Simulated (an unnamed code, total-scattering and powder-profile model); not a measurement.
# What does this PDF say?

The sample is crystalline BaCr2H2. G(r) = 4πr[ρ(r) − ρ₀] is calculated in real space: each pair gives a Gaussian of variance (Ui + Uj)(1 − δ₂/r² + Qbroad²r²) and weight bi bj/⟨b⟩², damped by exp(−(Qdamp r)²/2) and cut at Qmax. Settings: X-ray weights (bi = Z), Uiso Ba 0.0074, Cr 0.0098, H 0.0181 Å², Qmax 18 Å⁻¹, Qdamp 0.02 Å⁻¹, Qbroad 0.017 Å⁻¹, δ₂ 2 Å², r up to 12.0 Å.

r in Å, G in Å⁻²: 0.90 -0.7, 1.00 -0.8, 1.10 -0.9, 1.20 -1.0, 1.30 -1.0, 1.40 -1.1, 1.50 -1.3, 1.60 -1.2, 1.70 -1.2, 1.80 -1.5, 1.90 -1.7, 2.00 -1.4, 2.10 -0.7, 2.20 0.2, 2.30 0.5, 2.40 -0.4, 2.50 -1.6, 2.60 -2.0, 2.70 -1.8, 2.80 -2.1, 2.90 -2.5, 3.00 -2.3, 3.10 -2.2, 3.20 -2.8, 3.30 -2.4, 3.40 -0.1, 3.50 2.6, 3.60 5.1, 3.70 8.7, 3.80 12.1, 3.90 11.1, 4.00 5.0, 4.10 -1.1, 4.20 -3.2, 4.30 -2.7, 4.40 -2.4, 4.50 -2.6, 4.60 -2.8, 4.70 -3.2, 4.80 -3.7, 4.90 -3.9, 5.00 -3.5, 5.10 -2.2, 5.20 0.1, 5.30 2.2, 5.40 2.4, 5.50 0.2, 5.60 -2.3, 5.70 -2.8, 5.80 -1.5, 5.90 -0.5, 6.00 -1.2, 6.10 -2.9, 6.20 -3.9, 6.30 -3.5, 6.40 -0.5, 6.50 5.5, 6.60 10.7, 6.70 10.4, 6.80 6.0, 6.90 3.8, 7.00 5.0, 7.10 4.3, 7.20 -0.3, 7.30 -4.4, 7.40 -5.3, 7.50 -4.6, 7.60 -3.2, 7.70 -1.5, 7.80 -1.1, 7.90 -2.8, 8.00 -4.2, 8.10 -3.9, 8.20 -4.1, 8.30 -4.4, 8.40 -2.1, 8.50 2.1, 8.60 3.7, 8.70 2.6, 8.80 3.0, 8.90 4.4, 9.00 3.1, 9.10 -0.6, 9.20 -2.5, 9.30 -1.9, 9.40 -1.7, 9.50 -1.6, 9.60 0.7, 9.70 3.6, 9.80 3.3, 9.90 0.5, 10.00 0.4, 10.10 4.5, 10.20 8.0, 10.30 6.6, 10.40 2.0, 10.50 -1.3, 10.60 -2.1, 10.70 -2.5, 10.80 -4.0, 10.90 -5.9, 11.00 -7.1, 11.10 -7.7, 11.20 -7.6, 11.30 -6.9, 11.40 -5.4, 11.50 -2.7, 11.60 2.1, 11.70 7.6, 11.80 10.2

**Question.** Assign the peaks at low r and give the coordination.

| maximum (Å) | G (Å⁻²) | heaviest pairs near it |
| --- | --- | --- |
| 2.27 | 0.5 | Cr–Cr 2.258 Å, 3 per Cr on average |
| 3.83 | 12.5 | Ba–Ba 3.878 Å, 6 per Ba on average; Ba–Cr 3.812 Å, 6 per Ba on average; Cr–Cr 3.878 Å, 6 per Cr on average |

Weights bi bj/⟨b⟩² an atom pair: Ba–Ba 6.98, Ba–Cr 2.99, Ba–H 0.12, Cr–Cr 1.28, Cr–H 0.05, H–H 0.00.

Further pairs under 3.3 Å, not among the heaviest above: Cr–H 1.635 Å, 1 per Cr; Ba–H 2.520 Å, 6 per Ba; Cr–H 2.955 Å, 3 per Cr; H–H 3.219 Å, 3 per H.

Below the shortest distance G follows −4πρ₀r with ρ₀ = 0.0653 Å⁻³, a slope of -0.821 Å⁻³. The cut at Qmax adds ripples of period 2π/Qmax = 0.35 Å.

The structure:

Space group P-3m1 (no. 164), a = 3.8782 Å, c = 5.8763 Å.

```csv
site,atom,x,y,z
1a,Ba,0,0,0
2d,Cr,2/3,1/3,0.5249
2d,H,2/3,1/3,0.8032
```

The structure is made up (other elements in a known structure type) and was relaxed with DFT (PBE) in that symmetry; it need not be stable.

Measured cost: 44 s on 4 threads of Arm Neoverse V2, shared host (unnamed code, cell relaxation, PBE, spin-polarised, BaCr2H2, 5 atoms, k-mesh 7×7×6, cutoff 420 eV).

[Logs are printed without paths, hosts, clocks, repeated set-up lines and the standing remarks that a program may print on its own settings, such as how far it seeks lower states.]

[A formula made up here can match a known compound.]
